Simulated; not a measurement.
# Simulated STM of Nb(100)-p(2x2)-C, top site, part 2 of 3

What would an STM show on Nb(100)-p(2x2)-C, top site at several biases?

Plane-wave DFT, LDA, built-in PAW (the session's first sound run).

So far, work function, upper face (eV): step 2 (relaxation) 5.18.

## 3. Images and spectra

This step: plane-wave DFT, LDA, built-in PAW; Tersoff-Hamann images.

In the Tersoff-Hamann model the current follows the density of the states between the Fermi level and the bias, at the tip's place. That density is a faint tail, so the mesh is dense, empty bands are added and converged tightly, and narrow windows give the spectrum.

input.yaml reads:

```yaml
crystal:
  lattice:
    - [6.6, 0.0, 0.0]
    - [0.0, 6.6, 0.0]
    - [0.0, 0.0, 26.0475293665]
  atoms:
    - { symbol: Nb, position: [0.0, 0.0, 0.3263265349] }
    - { symbol: Nb, position: [0.0, 0.5, 0.3263265349] }
    - { symbol: Nb, position: [0.5, 0.0, 0.3263265349] }
    - { symbol: Nb, position: [0.5, 0.5, 0.3263265349] }
    - { symbol: Nb, position: [0.25, 0.25, 0.389672274] }
    - { symbol: Nb, position: [0.25, 0.75, 0.389672274] }
    - { symbol: Nb, position: [0.75, 0.25, 0.389672274] }
    - { symbol: Nb, position: [0.75, 0.75, 0.389672274] }
    - { symbol: Nb, position: [0.0, 0.0, 0.4503270678] }
    - { symbol: Nb, position: [0.0, 0.5, 0.4501868149] }
    - { symbol: Nb, position: [0.5, 0.0, 0.4501868149] }
    - { symbol: Nb, position: [0.5, 0.5, 0.4492883322] }
    - { symbol: Nb, position: [0.2541248182, 0.2541248182, 0.5126989208] }
    - { symbol: Nb, position: [0.2541248182, 0.7458751818, 0.5126989208] }
    - { symbol: Nb, position: [0.7458751818, 0.2541248182, 0.5126989208] }
    - { symbol: Nb, position: [0.7458751818, 0.7458751818, 0.5126989208] }
    - { symbol: Nb, position: [0.0, 0.0, 0.5719739202] }
    - { symbol: Nb, position: [0.0, 0.5, 0.56886083] }
    - { symbol: Nb, position: [0.5, 0.0, 0.56886083] }
    - { symbol: Nb, position: [0.5, 0.5, 0.5637051091] }
    - { symbol: C, position: [0.0, 0.0, 0.6410777593] }
kpoints:
  mp_grid: { grid: [10, 10, 1] }
hamiltonian:
  xc: lda
scf:
  occupations: { method: fermi_dirac, width: 0.05 }
  convergence: { dr2_threshold: 1.0e-09 }
  n_extra_bands: 39
efield:
  axis: 3
  dipole_correction: true
  ramp_position: 0.97
  ramp_width: 0.06
output:
  band_densities:
    - { e_range: [-0.3, 0] }
    - { e_range: [-1.0, 0] }
    - { e_range: [-2.0, 0] }
    - { e_range: [0, 0.3] }
    - { e_range: [0, 1.0] }
    - { e_range: [0, 2.0] }
    - { e_range: [-2.0, -1.8] }
    - { e_range: [-1.8, -1.6] }
    - { e_range: [-1.6, -1.4] }
    - { e_range: [-1.4, -1.2] }
    - { e_range: [-1.2, -1.0] }
    - { e_range: [-1.0, -0.8] }
    - { e_range: [-0.8, -0.6] }
    - { e_range: [-0.6, -0.4] }
    - { e_range: [-0.4, -0.2] }
    - { e_range: [-0.2, 0.0] }
    - { e_range: [0.0, 0.2] }
    - { e_range: [0.2, 0.4] }
    - { e_range: [0.4, 0.6] }
    - { e_range: [0.6, 0.8] }
    - { e_range: [0.8, 1.0] }
    - { e_range: [1.0, 1.2] }
    - { e_range: [1.2, 1.4] }
    - { e_range: [1.4, 1.6] }
    - { e_range: [1.6, 1.8] }
    - { e_range: [1.8, 2.0] }
  band_residual_tolerance: 0.0001
  dos: { projected: true, e_range: [-5, 4] }
  write_potential: true
  write_density: true
  volumetric_format: npy
```

On the command line:

```console
$ dft run input.yaml --threads 4 --pin off --max-ram 6144MiB --backend cpu --events-out ev --progress --plain --runs-dir out
```

Numbers of over 12 decimals in the logs are rounded to 6 here.

The log of the run:

```text
[...]
Crystal: 21 atoms, lattice volume = 1134.630 Å³
Basis set: ecut = 420 eV, 22071 PW (Γ)
Bands: 171, of which v1, the nominal top of the filled ones, is band 132 counted from 1 (131 counted from 0)
Symmetry: 8 space group operations
[...]
k-points: 21 of 100
[...]
SCF iter   1: F=—  HF=-89075.670618 eV  |F-HF|=—  |Δ(HF+E_count)|=         —  Δρ=9.86e-3  dr2=1.32e1  ethr=1.77e-3  p=-0.390 e·Å  D=-6.22e-2 V/Å  ΔV_dip=1.62 eV  dr2_dipole=1.86e0  V_vac-E_F(+/−)=5.91/4.29 eV  ⟨swp⟩=9.2  Hψ=16874  notcnv=0  defer=213
[...]
SCF iter  12: F=-89075.243618 eV  HF=-89075.243618 eV  |F-HF|=1.46e-11  |Δ(HF+E_count)|=  3.35e-10  Δρ=6.02e-8  dr2=1.26e-10  ethr=1.00e-12  p=-0.291 e·Å  D=-4.64e-2 V/Å  ΔV_dip=1.21 eV  dr2_dipole=1.07e-11  V_vac-E_F(+/−)=5.19/3.98 eV  ⟨swp⟩=2.1  Hψ=6204  notcnv=0
SCF 1 converged in 12 iterations: F = -89075.243618 eV  dr2 = 1.26e-10
[...]
NSCF: frozen V_eff on 15 k-points
efield: sawtooth ramp at fractional position 0.9700 (kept from the solve that this one continues, or follows in the run), width 0.0600; the density the first Hamiltonian is built on has a dipole p = -0.291 e·Å; the dipole correction subtracts the counter field D = -4.64e-2 V/Å, which shifts the + side's vacuum level by +1.21 eV against the − side's; the planar-averaged density in the ramp window peaks in size at 4.2e-7 e/Å³
WARN: The input density's exchange-correlation potential varies sharply where the density is thin. Do not read a vacuum level from v_tot or v_xc, or from such a field of the output density. On a cell that repeats whose density bears no net charge and no dipole along the vacuum's axis use v_es (v_loc + v_h of the components); under efield.dipole_correction with no amplitude use v_es + v_field, which holds any external [...]
SCF converged after 12 iterations
the last check of whether an eigenvalue changes by more than its tolerance under the output density was not made (no_room)
Free energy (F): -89075.243618 eV
[...]
Internal energy: -89075.041524 eV  (E = F + TS)
E sigma→0 (E₀):  -89075.142571 eV
Entropy (-TS):   -0.202094 eV (-9.624 meV/atom)
Fermi energy:    2.645273 eV
Dipole field:    D = -0.046440 V/Å  (p = -0.291197 e·Å, saw-weighted, corrected)
Work function:   Φ+ = 5.1854 eV   Φ− = 3.9758 eV
[...]
--- Band table (eV; the first three rows and the last of 21) ---
  k-point 0: bands = [... 128 lower, 2.7528, 2.7888, 2.8535, 2.8535, 2.9337, 2.9337, 3.0645, 3.0645, ... 35 higher]
  k-point 1: bands = [... 128 lower, 2.6569, 2.7001, 2.8198, 2.8261, 2.9090, 2.9523, 3.0091, 3.0547, ... 35 higher]
  k-point 2: bands = [... 128 lower, 2.5578, 2.5603, 2.7116, 2.7540, 2.8413, 2.9977, 3.0382, 3.1503, ... 35 higher]
  k-point 20: bands = [... 128 lower, 1.9049, 1.9049, 1.9100, 1.9767, 2.1263, 2.1263, 2.1684, 2.9037, ... 35 higher]
--- Band densities, each state counted as filled ---
  window                                       electrons  max residual (eV)  cut levels
  e_range: [-0.3, 0]                            7.940000             4.4e-6           0
  e_range: [-1, 0]                             28.060000             4.4e-6           0
  e_range: [-2, 0]                             57.900000             4.4e-6           0
  e_range: [0, 0.3]                             7.320000             3.8e-5           0
  e_range: [0, 1]                              24.360000             3.8e-5           0
  e_range: [0, 2]                              45.420000             3.8e-5           0
  e_range: [-2, -1.8]                           3.660000             1.5e-6           0
  e_range: [-1.8, -1.6]                         6.760000             1.6e-6           0
  e_range: [-1.6, -1.4]                         6.620000             1.5e-6           0
  e_range: [-1.4, -1.2]                         6.700000             1.9e-6           0
  e_range: [-1.2, -1]                           6.100000             1.8e-6           0
  e_range: [-1, -0.8]                           4.880000             1.4e-6           0
  e_range: [-0.8, -0.6]                         5.960000             1.6e-6           0
  e_range: [-0.6, -0.4]                         6.380000             1.4e-6           0
  e_range: [-0.4, -0.2]                         5.540000             1.6e-6           0
  e_range: [-0.2, 0]                            5.300000             4.4e-6           0
  e_range: [0, 0.2]                             5.000000             3.0e-5           0
  e_range: [0.2, 0.4]                           4.960000             3.8e-5           0
  e_range: [0.4, 0.6]                           6.040000             3.5e-5           0
  e_range: [0.6, 0.8]                           4.520000             3.3e-5           0
  e_range: [0.8, 1]                             3.840000             3.5e-5           0
  e_range: [1, 1.2]                             4.560000             3.6e-5           0
  e_range: [1.2, 1.4]                           2.820000             3.6e-5           0
  e_range: [1.4, 1.6]                           4.340000             3.4e-5           0
  e_range: [1.6, 1.8]                           4.620000             3.3e-5           0
  e_range: [1.8, 2]                             4.720000             3.4e-5           0
```

The job ended after 5.7 min (4 threads of Arm Neoverse V2, shared host; peak memory 5.1 GiB; 22 min of CPU time).

This step gave:

```yaml
energy_at_zero_smearing: -89075.1426 eV
work_function_upper_face: 5.185 eV
work_function_lower_face: 3.976 eV
dipole_along_the_normal: -0.2912 e·Å
decay_constant_at_minus_0p3_v: 1.339 Å⁻¹
decay_constant_at_minus_1_v: 1.329 Å⁻¹
decay_constant_at_minus_2_v: 1.352 Å⁻¹
decay_constant_at_plus_0p3_v: 1.304 Å⁻¹
decay_constant_at_plus_1_v: 1.233 Å⁻¹
decay_constant_at_plus_2_v: 1.100 Å⁻¹
step_between_the_vacuum_levels: 1.210 eV
```

Tip height over the top atom over a1 and a2. Constant current at the density 1.145e-04 e/Å^3, sample bias +1 V.

Ten even steps from '_' (1.54 Å) to '@' (3.22 Å):
```
@@@@@@@@%%##**==::..________..--++**##%%@@@@@@
@@@@@@%%%%##++==::__________..--++**##%%@@@@@@
@@@@@@%%##**++--::__________..::==**##%%%%@@@@
%%%%%%####**==--..__________..::--++**##%%%%%%
######****++--::....__..__......::==++**######
******++==--::....................--==++******
++++====--::........................::--==++++
------::..............................::::----
..............................................
__________............................________
__________..........................__________
__________............................________
__________..........................__________
..______..............................______..
::::::..................................::::::
======--::..........................::----====
****++++==--......................::--==++++**
######**++==--..................::--++****####
%%%%%%##**++==::....________....--==**####%%%%
@@@@%%%%##**++--..__________..::==++**##%%%%@@
@@@@@@%%%%##++==::__________..--==**##%%@@@@@@
@@@@@@@@%%##**==::__________..--++**##%%@@@@@@
@@@@@@@@%%##**==::..________..--++**##%%@@@@@@
```
Columns: a1 from 0 to 0.978; rows upwards: a2 from 0 to 0.978.

Tip height over the top atom over a1 and a2. Constant current at the density 3.143e-04 e/Å^3, sample bias +2 V.

Values in Å, 12 rows by 16 columns, each cell a mean:
```
3.05 3.01 2.89 2.72 2.51 2.32 2.24 2.23 2.23 2.23 2.28 2.44 2.65 2.84 2.98 3.04
2.93 2.89 2.77 2.61 2.41 2.26 2.22 2.22 2.23 2.22 2.24 2.35 2.54 2.72 2.86 2.92
2.70 2.66 2.55 2.40 2.27 2.21 2.21 2.23 2.24 2.22 2.21 2.24 2.35 2.50 2.63 2.69
2.41 2.38 2.31 2.24 2.20 2.21 2.24 2.27 2.27 2.25 2.22 2.20 2.22 2.28 2.36 2.41
2.25 2.24 2.22 2.21 2.22 2.26 2.29 2.31 2.32 2.30 2.27 2.23 2.21 2.22 2.24 2.25
2.23 2.23 2.22 2.23 2.25 2.29 2.32 2.34 2.35 2.33 2.30 2.26 2.24 2.22 2.22 2.23
2.23 2.23 2.22 2.23 2.25 2.28 2.31 2.34 2.34 2.32 2.29 2.26 2.23 2.22 2.22 2.23
2.28 2.26 2.23 2.21 2.21 2.24 2.28 2.30 2.31 2.29 2.26 2.22 2.21 2.22 2.25 2.27
2.48 2.45 2.36 2.27 2.21 2.20 2.23 2.26 2.26 2.24 2.21 2.20 2.24 2.33 2.42 2.48
2.77 2.73 2.61 2.46 2.30 2.22 2.21 2.23 2.23 2.22 2.21 2.26 2.40 2.56 2.70 2.76
2.97 2.93 2.81 2.65 2.44 2.28 2.23 2.22 2.23 2.22 2.25 2.38 2.58 2.76 2.90 2.96
3.06 3.02 2.90 2.74 2.52 2.32 2.24 2.23 2.23 2.23 2.28 2.45 2.66 2.85 2.99 3.05
```
Columns: a1 from 0 to 0.978; rows upwards: a2 from 0 to 0.978.

Tip height over the top atom over a1 and a2. Constant current at the density 2.448e-07 e/Å^3, sample bias -0.3 V.

Ten even steps from '_' (3.49 Å) to '@' (4.50 Å):
```
@@@@@@@@%%##**++--::..____..--==++##%%%%@@@@@@
@@@@@@%%%%##**++--::..____..::==++**##%%@@@@@@
@@@@@@%%####++==--..______..::==++**##%%%%@@@@
%%%%%%####**++==::..______..::--==++**##%%%%%%
%%######**++==--::..________..::==++****####%%
####****++==--::..__________..::--==++++****##
++++++++==--::....____________..::--====++++++
======----::....________________..::::--======
----::::::....____________________....::::::--
........______________________________........
______________________________________________
______________________________________________
....______________________________________....
::::::......________________________......::::
--------::::..__________________....::::------
++++====----::..______________....::--====++++
******++++==--::..__________....::--==++++****
######****++==--::..________..::--==++**######
%%%%%%##****++--::..________::--==++**####%%%%
@@@@%%%%##**++==--..______..::--++**####%%%%@@
@@@@@@%%%%##**==--::______..::==++**##%%@@@@@@
@@@@@@@@%%##**++--::..____..--==++####%%@@@@@@
@@@@@@@@%%##**++--::..____..--==++##%%%%@@@@@@
```
Columns: a1 from 0 to 0.978; rows upwards: a2 from 0 to 0.978.

Tip height over the top atom over a1 and a2. Constant current at the density 9.134e-05 e/Å^3, sample bias -1 V.

Values in Å, 12 rows by 16 columns, each cell a mean:
```
3.11 3.08 2.97 2.82 2.59 2.30 2.02 1.82 1.80 1.94 2.19 2.50 2.75 2.93 3.05 3.10
3.01 2.97 2.87 2.71 2.48 2.18 1.92 1.76 1.74 1.85 2.08 2.38 2.63 2.82 2.94 3.00
2.79 2.75 2.64 2.48 2.24 1.97 1.78 1.67 1.66 1.73 1.89 2.15 2.40 2.59 2.73 2.78
2.46 2.42 2.31 2.14 1.94 1.76 1.65 1.61 1.60 1.63 1.71 1.87 2.07 2.25 2.39 2.45
2.07 2.03 1.94 1.82 1.71 1.63 1.60 1.58 1.58 1.59 1.62 1.68 1.78 1.90 2.01 2.06
1.83 1.80 1.74 1.68 1.63 1.59 1.58 1.57 1.57 1.58 1.59 1.61 1.66 1.72 1.79 1.82
1.86 1.84 1.77 1.70 1.64 1.60 1.58 1.57 1.57 1.58 1.59 1.62 1.68 1.75 1.82 1.86
2.17 2.13 2.03 1.89 1.76 1.65 1.61 1.59 1.58 1.60 1.63 1.72 1.84 1.98 2.10 2.16
2.56 2.52 2.40 2.24 2.02 1.81 1.68 1.62 1.62 1.65 1.75 1.94 2.16 2.35 2.49 2.55
2.86 2.82 2.71 2.55 2.31 2.03 1.82 1.69 1.68 1.76 1.94 2.22 2.47 2.66 2.79 2.85
3.04 3.01 2.90 2.75 2.52 2.22 1.96 1.78 1.76 1.88 2.12 2.42 2.67 2.85 2.98 3.04
3.12 3.09 2.98 2.83 2.60 2.31 2.03 1.83 1.80 1.95 2.20 2.51 2.76 2.94 3.06 3.11
```
Columns: a1 from 0 to 0.978; rows upwards: a2 from 0 to 0.978.

Density over a1 and a2. Constant height 4 Å over the top atom, sample bias +0.3 V.

Ten even steps from '0' (0.04 × 1e-6 e/Å³) to '9' (2.26 × 1e-6 e/Å³):
```
99875421000000012346799
98865321000000012346789
87754321000000011245677
66543211000000001234566
44432210000000001123444
33322110000000000112233
22111000000000000011122
11110000000000000000111
00000000000000000000000
00000000000000000000000
00000000000000000000000
00000000000000000000000
00000000000000000000000
00000000000000000000000
00000000000000000000000
11111000000000000001111
22221100000000000111222
44332110000000000122334
55543211000000001223455
77654321000000011234567
88765321000000011345788
99875421000000012346789
99875421000000012346899
```
Columns: a1 from 0 to 0.978; rows upwards: a2 from 0 to 0.978.

The local density of states 4 A over the top atom by energy, zero at the Fermi level; values in e/(Å³ eV):

```csv
energy (eV),mean over the cell,over C (atom 21),over Nb (atom 17)
-1.90,1.6e-7,5.4e-7,5.4e-7
-1.70,1.8e-7,5.4e-7,5.4e-7
-1.50,3.9e-7,1.2e-6,1.2e-6
-1.30,1.1e-6,3.7e-6,3.7e-6
-1.10,1.2e-6,5.4e-6,5.4e-6
-0.90,1.5e-6,6.1e-6,6.1e-6
-0.70,2.7e-6,1.2e-5,1.2e-5
-0.50,1.9e-6,8.2e-6,8.2e-6
-0.30,1.3e-6,4.5e-6,4.5e-6
-0.10,8.9e-7,4.0e-6,4.0e-6
0.10,1.3e-6,6.8e-6,6.8e-6
0.30,3.0e-6,1.6e-5,1.6e-5
0.50,4.0e-6,2.1e-5,2.1e-5
0.70,2.4e-6,9.9e-6,9.9e-6
0.90,3.1e-6,1.1e-5,1.1e-5
1.10,1.1e-5,3.7e-5,3.7e-5
1.30,7.2e-6,1.2e-5,1.2e-5
1.50,8.9e-6,1.0e-5,1.0e-5
1.70,6.3e-6,6.1e-6,6.1e-6
1.90,8.8e-6,4.3e-6,4.3e-6
```

States from -2 to 0 eV. Planar mean of the window's density against height over the top atom:

```csv
height over the top atom (Å),planar mean of the window's density (e/Å³)
1.50,0.00210
1.75,0.00106
2.00,5.3e-4
2.25,2.7e-4
2.50,1.4e-4
2.75,6.8e-5
3.00,3.5e-5
3.25,1.7e-5
3.50,8.8e-6
3.75,4.5e-6
4.00,2.3e-6
4.25,1.2e-6
4.50,5.9e-7
4.75,3.0e-7
5.00,1.6e-7
5.25,8.0e-8
5.50,4.1e-8
5.75,2.1e-8
6.00,1.1e-8
6.25,5.7e-9
6.50,3.0e-9
6.75,1.5e-9
7.00,8.2e-10
7.25,4.6e-10
```

Projected DOS per atom over height of the atomic layer and energy from the Fermi level. Layers: Nb4 Nb4 Nb4 Nb4 Nb4 C from below.

Values in states/eV, 22 rows by 6 columns, each cell a mean:
```
0.66 1.41 1.49 1.47 0.90 0.30
0.64 0.95 1.05 0.93 0.74 0.26
1.96 1.20 1.07 0.91 1.34 0.30
1.85 0.73 0.97 0.52 1.11 0.31
1.14 0.52 0.64 0.51 1.25 0.49
1.48 0.57 0.75 0.45 1.57 0.64
2.24 0.73 0.65 0.61 1.76 0.73
2.69 1.03 0.58 0.91 1.01 0.83
1.76 0.89 0.85 1.01 1.40 0.75
1.94 1.09 1.31 1.18 1.78 1.54
1.57 1.02 1.08 1.00 1.43 1.22
1.84 1.28 1.36 1.32 1.70 1.60
1.36 1.83 1.65 1.85 1.42 0.93
1.32 1.43 0.94 1.50 1.41 0.74
1.04 1.38 1.28 1.30 1.25 0.42
1.35 1.38 1.31 1.26 1.17 0.17
0.79 1.38 1.38 1.32 0.81 0.13
0.45 1.01 1.28 1.08 0.48 0.10
0.33 0.58 0.70 0.69 0.34 0.05
0.15 0.18 0.17 0.18 0.10 0.03
0.05 0.11 0.13 0.09 0.03 0.01
0.05 0.10 0.12 0.08 0.03 0.01
```
Columns: height of the atomic layer (Å) from 8.5 to 16.7 (not evenly spaced); rows upwards: energy from the Fermi level (eV) from -4.97 to 2.94.

Band density in the ca plane at fractional y = 0.000, with atoms of Nb and C within 0.2 Å of it.

Ten steps, logarithmic in the rise over the least value, from '0' (0.00 × 1e-2 Å⁻³) to '9' (9.91 × 1e-2 Å⁻³), each cell a mean:
```
99999765578886422578877899853100000000000000
88887655677776543467766788642100000000000000
66665555565555544556655565432100000000000000
55544444555555555555544443321000000000000000
55544444555555555555544322110000000000000000
66555555555555556665554321100000000000000000
77777665566666666777775431100000000000000000
99999766678886677889987532100000000000000000
99999876578886678999998642100000000000000000
99999866678886678899998642100000000000000000
88888766677776667788876532100000000000000000
66666655555566666666654321100000000000000000
55544445555555555555544322100000000000000000
55544344555555555555544333210000000000000000
56555445555455555555554554421000000000000000
77776655566666544456766677642100000000000000
89998765678886433578877899753100000000000000
99999765568875312688877899863200000000000000
```
Columns run along c (16.0 Å, from fractional 0.30 to 0.91 of the cell), rows up along a (6.6 Å). Atoms in or near the plane, at fractional coordinates: Nb at (0.33, 0.00), Nb at (0.33, 0.50), Nb at (0.45, 0.00), Nb at (0.45, 0.50), Nb at (0.57, 0.00), Nb at (0.57, 0.50), C at (0.64, 0.00).

Band density in the ca plane at fractional y = 0.000, with atoms of Nb and C within 0.2 Å of it.

Ten steps, logarithmic in the rise over the least value, from '0' (0.00 Å⁻³) to '9' (0.57 Å⁻³), each cell a mean:
```
78777544467775334677767899864200000000000000
67776544566665433456666777653100000000000000
55555444555454433445545555432100000000000000
44444334444444434444443333221000000000000000
44444334444344444554433222110000000000000000
44444444454444445555443211000000000000000000
66666554555555555666654311000000000000000000
77777654567775556677875421000000000000000000
88887654467774456778886421000000000000000000
78877654467775456778876421000000000000000000
67776554566665555667765321000000000000000000
55555544554455455555543211000000000000000000
44444444444344444555433221100000000000000000
44444334444344444444433332210000000000000000
44554444454444434444444444321000000000000000
56665544565565433456655666542100000000000000
77777544567775434567767788863200000000000000
78877644357764234677767899964210000000000000
```
Columns run along c (16.0 Å, from fractional 0.30 to 0.91 of the cell), rows up along a (6.6 Å). Atoms in or near the plane, at fractional coordinates: Nb at (0.33, 0.00), Nb at (0.33, 0.50), Nb at (0.45, 0.00), Nb at (0.45, 0.50), Nb at (0.57, 0.00), Nb at (0.57, 0.50), C at (0.64, 0.00).

(Part 2 of 3 ends here.)

[Logs are printed without paths, hosts, clocks, repeated set-up lines and the standing remarks that a program may print on its own settings, such as how far it seeks lower states.]

[Hosts, paths, dates, database ids (printed as entryN), source tags and the programs' standing remarks are cut or masked in the printed files.]
